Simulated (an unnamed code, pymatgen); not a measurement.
**An unknown phase: cell and symmetry from its lines**

The list is the powder pattern of one crystalline phase, taken with Mo Kα1 X-rays, λ = 0.7093 Å. Its formula is RhCl4.

The pattern is calculated, not measured: kinematic powder X-ray diffraction, neutral independent atoms without anomalous dispersion, Lorentz-polarisation factor of an unpolarised beam without monochromator (pymatgen; no thermal factor). Listed are the 25 strongest lines between 1° and 30°, the first 20.

| 2θ (°) | d (Å) | I |
| --- | --- | --- |
| 6.869 | 5.9200 | 100.0 |
| 9.209 | 4.4176 | 30.5 |
| 10.205 | 3.9875 | 17.8 |
| 11.977 | 3.3994 | 10.5 |
| 13.819 | 2.9480 | 9.5 |
| 15.129 | 2.6941 | 52.8 |
| 16.017 | 2.5456 | 28.5 |
| 18.283 | 2.2323 | 10.1 |
| 18.479 | 2.2088 | 8.5 |
| 19.043 | 2.1440 | 27.3 |
| 20.047 | 2.0376 | 14.0 |
| 20.493 | 1.9937 | 10.7 |
| 20.707 | 1.9733 | 3.1 |
| 22.078 | 1.8522 | 11.9 |
| 22.508 | 1.8172 | 3.7 |
| 23.726 | 1.7252 | 6.6 |
| 23.988 | 1.7066 | 25.4 |
| 24.087 | 1.6997 | 8.1 |
| 25.075 | 1.6337 | 7.1 |
| 25.570 | 1.6026 | 17.5 |

Q: What are the crystal system, the lattice parameters and the possible space groups?

A cell with orthorhombic axes accounts for every line: 1/d² = h²/a² + k²/b² + l²/c². Least squares over the listed lines gives 1/a² = 0.015723, 1/b² = 0.012810 and 1/c² = 0.086534 Å⁻².

| 2θ (°) | 1/d² obs | hkl | 1/d² calc |
| --- | --- | --- | --- |
| 6.869 | 0.02853 | 110 | 0.02853 |
| 9.209 | 0.05124 | 020 | 0.05124 |
| 10.205 | 0.06289 | 200 | 0.06289 |
| 11.977 | 0.08654 | 001 | 0.08653 |
| 13.819 | 0.11506 | 111 | 0.11507 |
| 15.129 | 0.13778 | 021 | 0.13778 |
| 16.017 | 0.15432 | 310 | 0.15432 |
| 18.283 | 0.20068 | 221 | 0.20067 |
| 18.479 | 0.20497 | 040 | 0.20497 |
| 19.043 | 0.21755 | 131 | 0.21755 |
| 20.047 | 0.24086 | 311 | 0.24085 |
| 20.493 | 0.25158 | 400 | 0.25157 |
| 20.707 | 0.25680 | 330 | 0.25680 |
| 22.078 | 0.29150 | 041 | 0.29150 |
| 22.508 | 0.30281 | 420 | 0.30282 |
| 23.726 | 0.33599 | 150 | 0.33599 |
| 23.988 | 0.34334 | 331 | 0.34334 |
| 24.087 | 0.34614 | 002 | 0.34614 |
| 25.075 | 0.37466 | 112 | 0.37467 |
| 25.570 | 0.38935 | 421 | 0.38935 |

Cell: a = 7.9749 Å, b = 8.8352 Å, c = 3.3994 Å; volume 239.5 Å³. The axes may be named in another order, which changes the symbols below.

All indices obey h+k=2n, so the lattice is C-centred (C). The space group sets no further condition on zones or rows. Absences alone leave C222, Cmm2, C2mm, Cm2m and Cmmm; intensities must choose among them.

In the model, 2 formula units of RhCl4 fill the cell, 24.0 Å³ a site, density 3.39 g/cm³.

The pattern was computed from this structure, RhCl4, Cmmm (no. 65):

```csv
site,atom,x,y,z
2a,Rh,0,0,0
4g,Cl,0.7147,0,0
4j,Cl,1/2,0.3167,1/2
```

The structure is made up (other elements in a known structure type) and was relaxed with DFT (r2SCAN) in that symmetry; it need not be stable.

What the underlying runs cost (RhCl4), all on 4 threads of Arm Neoverse V2, shared host:

| program | run | level | atoms | k-mesh | cutoff | wall time |
| --- | --- | --- | --- | --- | --- | --- |
| pymatgen | X-ray powder pattern | – | – | – | – | 1.1 s |
| unnamed code | cell relaxation | r2SCAN | 5 | 5×5×8 | 500 eV | 40 s |

[Logs are printed without paths, hosts, clocks, repeated set-up lines and the standing remarks that a program may print on its own settings, such as how far it seeks lower states.]

[A formula made up here can match a known compound.]
